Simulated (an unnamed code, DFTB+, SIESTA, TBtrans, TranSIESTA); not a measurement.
## Transport through Ag chain with one bond drawn out by 0.8 Å

Aim: how much does the transmission of Ag chain with one bond drawn out by 0.8 Å hang on the level of theory, and what does each level cost? The current runs along the third cell vector; the first and last atoms are layers of the leads.

Method: PBE, numerical atomic orbitals (DZP), PseudoDojo norm-conserving files converted to PSML; other levels are named step by step, in the first sound run; inputs show where later runs differ, in SIESTA 5.4.2, TranSIESTA 5.4.2, TBtrans 5.4.2, the unnamed code and DFTB+ 25.1 with libNEGF.

### 1. The starting structure

The cell holds 10 atoms: 10 Ag. Cell: a = 9.000 Å, b = 9.000 Å, c = 27.400 Å, α = 90.0°, β = 90.0°, γ = 90.0°. Regions: left electrode layer, 3 atoms (3 Ag); scattering region, 4 atoms (4 Ag); right electrode layer, 3 atoms (3 Ag). Vacuum lies along a and b. The structure's axis is c.

Structure file:

```
Ag
1.0
     9.00000    0.00000    0.00000
     0.00000    9.00000    0.00000
     0.00000    0.00000   27.40000
Ag
10
Direct
  0.50000 0.50000 0.04854
  0.50000 0.50000 0.14562
  0.50000 0.50000 0.24270
  0.50000 0.50000 0.33978
  0.50000 0.50000 0.43686
  0.50000 0.50000 0.56314
  0.50000 0.50000 0.66022
  0.50000 0.50000 0.75730
  0.50000 0.50000 0.85438
  0.50000 0.50000 0.95146
```

### 2. The electrode

First the electrode alone: a periodic run of one principal layer, saved for the self-energies. Its Fermi level is the reference for all that follows.

File ELEC.fdf:

```
SystemLabel ELEC
NumberOfAtoms 3
NumberOfSpecies 1
%block ChemicalSpeciesLabel
  1 47 Ag
%endblock ChemicalSpeciesLabel
LatticeConstant 1.0 Ang
%block LatticeVectors
  9.000000 0.000000 0.000000
  0.000000 9.000000 0.000000
  0.000000 0.000000 7.980000
%endblock LatticeVectors
AtomicCoordinatesFormat Ang
%block AtomicCoordinatesAndAtomicSpecies
  4.500000 4.500000 1.330000 1
  4.500000 4.500000 3.990000 1
  4.500000 4.500000 6.650000 1
%endblock AtomicCoordinatesAndAtomicSpecies
XC.Functional GGA
XC.Authors PBE
PAO.BasisSize DZP
PAO.EnergyShift 0.01 Ry
PAO.SplitNorm 0.15
Mesh.Cutoff 300 Ry
ElectronicTemperature 300 K
Spin non-polarized
MaxSCFIterations 200
SCF.MustConverge true
SCF.DM.Tolerance 0.0001
SCF.H.Tolerance 0.001 eV
SCF.Mixer.Method Pulay
SCF.Mixer.Weight 0.1
SCF.Mixer.History 10
WriteMullikenPop 1
%block kgrid.MonkhorstPack
  1 0 0 0.0
  0 1 0 0.0
  0 0 38 0.0
%endblock kgrid.MonkhorstPack
Diag.ParallelOverK true
TS.HS.Save true
TS.DE.Save true
```

Started as:

```console
$ OMP_NUM_THREADS=1 siesta ELEC.fdf > dzp.lead.out
```

The program printed:

```text
[set-up: chosen lines alone; mixer, timer, moment and ruler lines and repeats of a warning are left out throughout]
                           *  WELCOME TO SIESTA  *
reinit: Reading from file ELEC.fdf
reinit: System Label: ELEC
Semicore shell(s) with  8 electrons included in the valence for Ag
%block PAO.Basis                 # Define Basis set
# WARNING: This information might be incomplete!
Ag                    5                    # Species label, number of l-shells
 n=4   0   1                         # n, l, Nzeta
   2.481
   1.000
 n=5   0   2                         # n, l, Nzeta
   6.899      5.057
   1.000      1.000
 n=4   1   1                         # n, l, Nzeta
   2.799
   1.000
 n=5   1   1                         # n, l, Nzeta
   6.899
   1.000
 n=4   2   2                         # n, l, Nzeta
   4.369      2.859
   1.000      1.000
%endblock PAO.Basis
siesta: System type = chain
initatomlists: Number of atoms, orbitals, and projectors:      3    57    54
redata: Spin configuration                          = none
redata: Mesh Cutoff                                 =   300.0000 Ry
redata: Max. number of SCF Iter                     =      200
Total number of electrons:    57.000000
siesta: k-grid: Number of k-points = 20
Attempting to read DM from file... Failed...
InitMesh: MESH = 96 x 96 x 90 = 829440
InitMesh: Mesh cutoff (required, used) =   300.000   314.456 Ry
[...]
iscf     Eharris(eV)        E_KS(eV)     FreeEng(eV)     dDmax    Ef(eV) dHmax(eV)
   scf:    1   -12604.166376   -12630.587308   -12630.607920  1.592532 -2.130431 16.119128
   scf:    2   -12648.560382   -12640.744767   -12640.755525  0.779220 -3.217904  8.813787
   scf:    3   -12646.080215   -12643.832793   -12643.835399  0.339302 -3.734324  3.520562
   scf:    4   -12644.608542   -12644.356165   -12644.358676  0.166562 -4.059641  0.252267
   scf:    5   -12644.359200   -12644.357810   -12644.360325  0.007022 -4.098247  0.123864
   scf:    6   -12644.358644   -12644.358307   -12644.360826  0.005662 -4.130883  0.020474
   scf:    7   -12644.358333   -12644.358324   -12644.360843  0.001091 -4.134636  0.000817
mix: Pulay -- inversion failed, > SVD [rank/size] 4 / 6
   scf:    8   -12644.358324   -12644.358324   -12644.360843  0.000018 -4.134666  0.000463
SCF Convergence by DM+H criterion
max |DM_out - DM_in|         :     0.0000178929
max |H_out - H_in|      (eV) :     0.0004628690
SCF cycle converged after 8 iterations
[...]
siesta: E_KS(eV) =           -12644.3583
[...]
Max    0.000000    constrained
[...]
siesta: Final energy (eV):
siesta:  Band Struct. =   -1810.823449
siesta:       Kinetic =    4360.586715
siesta:       Hartree =    9395.988394
siesta:         Edftu =       0.000000
siesta:       Eso     =       0.000000
siesta:    Ext. field =       0.000000
siesta:         Exch. =   -1791.401991
siesta:         Corr. =    -100.484602
siesta:     Bulk bias =       0.000000
siesta:   Exch.-corr. =   -1891.886593
siesta:  Ion-electron =  -23379.978572
siesta:       Ion-ion =   -1129.068267
siesta:       Ekinion =       0.000000
siesta: D3 dispersion =       0.000000
siesta:         Total =  -12644.358324
siesta:         Fermi =      -4.134666
[...]
WARNING: BASIS_ENTHALPY and BASIS_HARRIS_ENTHALPY files are deprecated. They will be removed in future releases.
[...]
Mulliken Atomic Populations:
Atom #   charge [q] valence [e]  Species
     1     0.000000   19.000000  Ag
     2    -0.000000   19.000000  Ag
     3    -0.000000   19.000000  Ag
--------------------
 Total    -0.000000
[...]
InitMesh               1       0.061       0.061     0.52
[...]
Job completed
Job completed
```

The job ended after 12 s (1 MPI rank of Intel Xeon at 2.70GHz, shared host; peak memory 0.27 GiB).

This step gave:

```
free energy                                    : -12644.3608 eV
Fermi energy                                   : -4.135 eV
orbitals                                       : 57
largest coupling past the next principal layer : 0 eV
```

SIESTA lists orbital radii in bohr. The longest on the lead's atoms, 6.90 bohr, is 3.65 Å, so two such orbitals overlap up to 7.30 Å; the nearest atoms of layers two apart are 10.64 Å apart. The projectors of the pseudopotentials let the Hamiltonian reach a little farther than the overlap.

A principal layer may touch only the next one. The stored Hamiltonian has no element past the next layer.

### 3. The junction at zero bias, case PBE, DZP

This step: PBE, numerical atomic orbitals (DZP), PseudoDojo norm-conserving files converted to PSML; open system by non-equilibrium Green functions (TranSIESTA 5.4.2).

The scattering region is made self-consistent with the leads attached; the density comes from a contour in the complex plane, and the charge is free to flow in or out.

File DEV.fdf:

```
SystemLabel DEV
NumberOfAtoms 10
NumberOfSpecies 1
%block ChemicalSpeciesLabel
  1 47 Ag
%endblock ChemicalSpeciesLabel
LatticeConstant 1.0 Ang
%block LatticeVectors
  9.000000 0.000000 0.000000
  0.000000 9.000000 0.000000
  0.000000 0.000000 27.400000
%endblock LatticeVectors
AtomicCoordinatesFormat Ang
%block AtomicCoordinatesAndAtomicSpecies
  4.500000 4.500000 1.330000 1
  4.500000 4.500000 3.990000 1
  4.500000 4.500000 6.650000 1
  4.500000 4.500000 9.310000 1
  4.500000 4.500000 11.970000 1
  4.500000 4.500000 15.430000 1
  4.500000 4.500000 18.090000 1
  4.500000 4.500000 20.750000 1
  4.500000 4.500000 23.410000 1
  4.500000 4.500000 26.070000 1
%endblock AtomicCoordinatesAndAtomicSpecies
XC.Functional GGA
XC.Authors PBE
PAO.BasisSize DZP
PAO.EnergyShift 0.01 Ry
PAO.SplitNorm 0.15
Mesh.Cutoff 300 Ry
ElectronicTemperature 300 K
Spin non-polarized
MaxSCFIterations 200
SCF.MustConverge true
SCF.DM.Tolerance 0.002
SCF.H.Tolerance 0.03 eV
TS.SCF.DM.Tolerance 0.0001
TS.SCF.H.Tolerance 2.205e-04 Ry
SCF.Mixer.Method Pulay
SCF.Mixer.Weight 0.1
SCF.Mixer.History 10
WriteMullikenPop 1
%block kgrid.MonkhorstPack
  1 0 0 0.0
  0 1 0 0.0
  0 0 6 0.0
%endblock kgrid.MonkhorstPack
%block TS.Elecs
  Left
  Right
%endblock TS.Elecs
%block TS.Elec.Left
  HS ELEC.TSHS
  DM-init bulk
  chemical-potential Left
  semi-inf-direction -A3
  electrode-position 1
  bulk true
  Eta 0.0001 eV
  Out-of-core true
  tbt.Out-of-core false
%endblock TS.Elec.Left
%block TS.Elec.Right
  HS ELEC.TSHS
  DM-init bulk
  chemical-potential Right
  semi-inf-direction +A3
  electrode-position end -1
  bulk true
  Eta 0.0001 eV
  Out-of-core true
  tbt.Out-of-core false
%endblock TS.Elec.Right
%block TS.ChemPots
  Left
  Right
%endblock TS.ChemPots
%block TS.ChemPot.Left
  mu V/2
  contour.eq
    begin
      C-Left
      T-Left
    end
%endblock TS.ChemPot.Left
%block TS.Contour.C-Left
  part circle
  from -110.0 eV + V/2 to -10 kT + V/2
  points 40
  method g-legendre
%endblock TS.Contour.C-Left
%block TS.Contour.T-Left
  part tail
  from prev to inf
  points 10
  method g-fermi
%endblock TS.Contour.T-Left
%block TS.ChemPot.Right
  mu -V/2
  contour.eq
    begin
      C-Right
      T-Right
    end
%endblock TS.ChemPot.Right
%block TS.Contour.C-Right
  part circle
  from -110.0 eV - V/2 to -10 kT - V/2
  points 40
  method g-legendre
%endblock TS.Contour.C-Right
%block TS.Contour.T-Right
  part tail
  from prev to inf
  points 10
  method g-fermi
%endblock TS.Contour.T-Right
TS.Elecs.Neglect.Principal true
TS.Contours.Eq.Pole 2.5 eV
%block TS.Contours.nEq
  neq
%endblock TS.Contours.nEq
%block TS.Contour.nEq.neq
  part line
  from -|V|/2 - 5 kT to |V|/2 + 5 kT
  delta 0.02 eV
  method mid-rule
%endblock TS.Contour.nEq.neq
Diag.ParallelOverK true
SaveElectrostaticPotential true
DM.UseSaveDM true
SolutionMethod transiesta
TS.Voltage 0 eV
TS.SCF.dQ.Converge false
TS.Contours.nEq.Eta 0.005 eV
```

Started as:

```console
$ OMP_NUM_THREADS=1 siesta DEV.fdf > dzp.scf0.out
```

The program printed:

```text
[set-up: chosen lines alone; mixer, timer, moment and ruler lines and repeats of a warning are left out throughout]
                           *  WELCOME TO SIESTA  *
reinit: Reading from file DEV.fdf
reinit: System Label: DEV
Semicore shell(s) with  8 electrons included in the valence for Ag
# WARNING: This information might be incomplete!
siesta: System type = chain
initatomlists: Number of atoms, orbitals, and projectors:     10   190   180
redata: Spin configuration                          = none
redata: Mesh Cutoff                                 =   300.0000 Ry
redata: Max. number of SCF Iter                     =      200
Total number of electrons:   190.000000
siesta: k-grid: Number of k-points = 4
ts: Voltage                                         =    0.0000 Volts
ts: Electronic temperature                          =  300.000000 K
ts: Solution method                                 =    BTD
ts:           >> Electrodes <<
ts: >> Left
ts:   Semi-infinite direction for electrode         = negative wrt. E3
ts:   Chemical shift                                =    0.000000 eV
ts:   Electronic temperature                        =  300.000000 K
ts:   Bulk H, S in electrode region                 =    T
ts: >> Right
ts:   Semi-infinite direction for electrode         = positive wrt. E3
ts:   Chemical shift                                =    0.000000 eV
ts:   Electronic temperature                        =  300.000000 K
ts:   Bulk H, S in electrode region                 =    T
ts:            >> Residual contour <<
ts:    Number of poles                              =   16
ts:          >> Equilibrium contour <<
 Left principal cell is perfect!
 Right principal cell is perfect!
Attempting to read DM, EDM from TSDE file... Failed...
Attempting to read DM from file... Failed...
transiesta: Initialization run using siesta
InitMesh: MESH = 96 x 96 x 288 = 2654208
InitMesh: Mesh cutoff (required, used) =   300.000   305.342 Ry
[...]
iscf     Eharris(eV)        E_KS(eV)     FreeEng(eV)     dDmax    Ef(eV) dHmax(eV)
   scf:    1   -42014.540868   -42101.318311   -42101.396647  1.621048 -2.159212 18.618777
   scf:    2   -42140.928959   -42130.757043   -42130.788184  1.320014 -2.841065 21.032245
   scf:    3   -42142.906123   -42137.612373   -42137.616332  0.198191 -3.212917 12.752218
   scf:    4   -42151.012092   -42145.879858   -42145.884860  0.424556 -3.922610  3.179828
   scf:    5   -42147.460867   -42146.752789   -42146.758341  0.080892 -4.069109  1.761260
   scf:    6   -42147.250262   -42147.115782   -42147.121996  0.093393 -4.189005  0.186592
   scf:    7   -42147.115869   -42147.117678   -42147.123888  0.013918 -4.179787  0.212006
   scf:    8   -42147.117536   -42147.117965   -42147.124248  0.004898 -4.194236  0.111862
   scf:    9   -42147.117027   -42147.117960   -42147.124405  0.005403 -4.226762  0.135705
   scf:   10   -42147.118648   -42147.118412   -42147.124826  0.002445 -4.224385  0.058834
   scf:   11   -42147.118895   -42147.118772   -42147.125158  0.003378 -4.230870  0.011397
   scf:   12   -42147.118747   -42147.118766   -42147.125157  0.000538 -4.230627  0.015437
SCF Convergence by DM+H criterion
max |DM_out - DM_in|         :     0.0005378284
max |H_out - H_in|      (eV) :     0.0154370034
SCF cycle converged after 12 iterations
[...]
*  WELCOME TO TRANSIESTA  *
[...]
transiesta: Initializing bulk DM in electrodes.
[...]
transiesta: Charge distribution, target =    190.00000
Total charge                  [Q]  :    189.96355
Device                        [D]  :     75.66586
Left                          [E1] :    56.64804
Left                 / device [C1] :     0.32482
Right                         [E2] :    56.64804
Right                / device [C2] :     0.32482
Other                         [O]  :      0.35196
Excess charge                [dQ]  : -3.64540E-02
ts-q:         D        E1        C1        E2        C2         dQ
ts-q:    75.699    56.648     0.335    56.648     0.335  0.177E-01
[...]
iscf     Eharris(eV)        E_KS(eV)     FreeEng(eV)     dDmax    Ef(eV) dHmax(eV)
ts-scf:    1   -50542.284148   -50541.701221   -50541.701221  0.028799 -4.230627  0.218135
ts-q:    75.666    56.648     0.332    56.648     0.332 -0.226E-01
ts-scf:    2   -50541.230464   -50541.469600   -50541.469600  0.014067 -4.230627  0.042014
ts-q:    75.668    56.648     0.332    56.648     0.332 -0.199E-01
ts-scf:    3   -50541.486800   -50541.478037   -50541.478037  0.001265 -4.230627  0.037657
ts-q:    75.667    56.648     0.331    56.648     0.331 -0.219E-01
ts-scf:    4   -50541.434582   -50541.456466   -50541.456466  0.002035 -4.230627  0.029487
ts-q:    75.667    56.648     0.332    56.648     0.332 -0.200E-01
ts-scf:    5   -50541.509243   -50541.482752   -50541.482752  0.002847 -4.230627  0.007954
ts-q:    75.666    56.648     0.333    56.648     0.333 -0.202E-01
ts-scf:    6   -50541.499652   -50541.491218   -50541.491218  0.001255 -4.230627  0.002001
ts-q:    75.667    56.648     0.333    56.648     0.333 -0.190E-01
ts-scf:    7   -50541.495410   -50541.493243   -50541.493243  0.000705 -4.230627  0.010164
ts-q:    75.666    56.648     0.333    56.648     0.333 -0.206E-01
ts-scf:    8   -50541.482201   -50541.487830   -50541.487830  0.000706 -4.230627  0.004506
ts-q:    75.666    56.648     0.333    56.648     0.333 -0.201E-01
ts-scf:    9   -50541.490808   -50541.489286   -50541.489286  0.000188 -4.230627  0.000291
mix: Pulay -- inversion failed, > SVD [rank/size] 6 / 8
ts-q:    75.666    56.648     0.333    56.648     0.333 -0.201E-01
ts-scf:   10   -50541.489198   -50541.489244   -50541.489244  0.000012 -4.230627  0.000025
SCF Convergence by DM+H criterion
max |DM_out - DM_in|         :     0.0000119893
max |H_out - H_in|      (eV) :     0.0000251887
     Q(TS) - Q(dev)          :    -0.0201446879
SCF cycle converged after 10 iterations
[...]
siesta: E_KS(eV) =           -42147.2507
[...]
Max    0.110441    constrained
[...]
Max    0.110441    constrained
[...]
transiesta: Charge distribution, target =    190.00000
Total charge                  [Q]  :    189.97986
Device                        [D]  :     75.66634
Left                          [E1] :    56.64804
Left                 / device [C1] :     0.33273
Right                         [E2] :    56.64804
Right                / device [C2] :     0.33273
Other                         [O]  :      0.35196
Excess charge                [dQ]  : -2.01447E-02
[...]
siesta: Final energy (eV):
siesta:  Band Struct. =   -6049.175580
siesta:       Kinetic =   14539.535898
siesta:       Hartree =   31054.447917
siesta:         Edftu =       0.000000
siesta:       Eso     =       0.000000
siesta:    Ext. field =       0.000000
siesta:         Exch. =   -5971.548317
siesta:         Corr. =    -334.732277
siesta:     Bulk bias =       0.000000
siesta:   Exch.-corr. =   -6306.280595
siesta:  Ion-electron =  -77419.693682
siesta:       Ion-ion =   -4015.260257
siesta:       Ekinion =       0.000000
siesta: D3 dispersion =       0.000000
siesta:         Total =  -42147.250720
ts:         E-dN  =       0.000000
ts:     Band Stru =   -2416.224498
ts:       Kinetic =    5819.671714
ts:      Ion-elec =  -77094.068023
ts:         Total =  -50541.489244
siesta:         Fermi =      -4.230627
siesta: Atomic forces (eV/Ang):
siesta:      1    0.000000    0.000000    0.002058
siesta:      2    0.000000   -0.000000    0.015041
siesta:      3   -0.000000    0.000000    0.003464
siesta:      4    0.000000    0.000000    0.110441
siesta:      5    0.000000    0.000000    0.099006
siesta:      6   -0.000000    0.000000   -0.099006
siesta:      7    0.000000    0.000000   -0.110441
siesta:      8    0.000000   -0.000000   -0.003464
siesta:      9   -0.000000   -0.000000   -0.015041
siesta:     10   -0.000000    0.000000   -0.002058
siesta: ----------------------------------------
siesta:    Tot    0.000000    0.000000    0.000000
[...]
WARNING: BASIS_ENTHALPY and BASIS_HARRIS_ENTHALPY files are deprecated. They will be removed in future releases.
[...]
Mulliken Atomic Populations:
Atom #   charge [q] valence [e]  Species
     1     0.000000   19.000000  Ag
     2    -0.000064   19.000064  Ag
     3     0.009676   18.990324  Ag
     4    -0.040647   19.040647  Ag
     5     0.041107   18.958893  Ag
     6     0.041107   18.958893  Ag
     7    -0.040647   19.040647  Ag
     8     0.009676   18.990324  Ag
     9    -0.000064   19.000064  Ag
    10    -0.000000   19.000000  Ag
--------------------
 Total     0.020145
[...]
dhscf: Vacuum level (max, mean) =    0.052833    0.001626 eV
[...]
InitMesh               1       0.069       0.069     0.10
[...]
Job completed
Job completed
```

Run time: 68 s. Hardware: 1 MPI rank; peak memory 0.51 GiB.

Numbers from this step:

| Property | Result |
| --- | --- |
| orbitals | 190 |
| excess charge of the open region | -0.0201 e |

The open region is not held to a fixed charge; it ends 0.020 electron under neutrality, which is small.

[end of part 1 of 5]

[Logs are printed without paths, hosts, clocks, repeated set-up lines and the standing remarks that a program may print on its own settings, such as how far it seeks lower states.]

[Hosts, paths, dates, database ids (printed as entryN), source tags and the programs' standing remarks are cut or masked in the printed files.]

[The hand estimate by Mott's formula is printed only where it lies within 25 % of the full integral.]
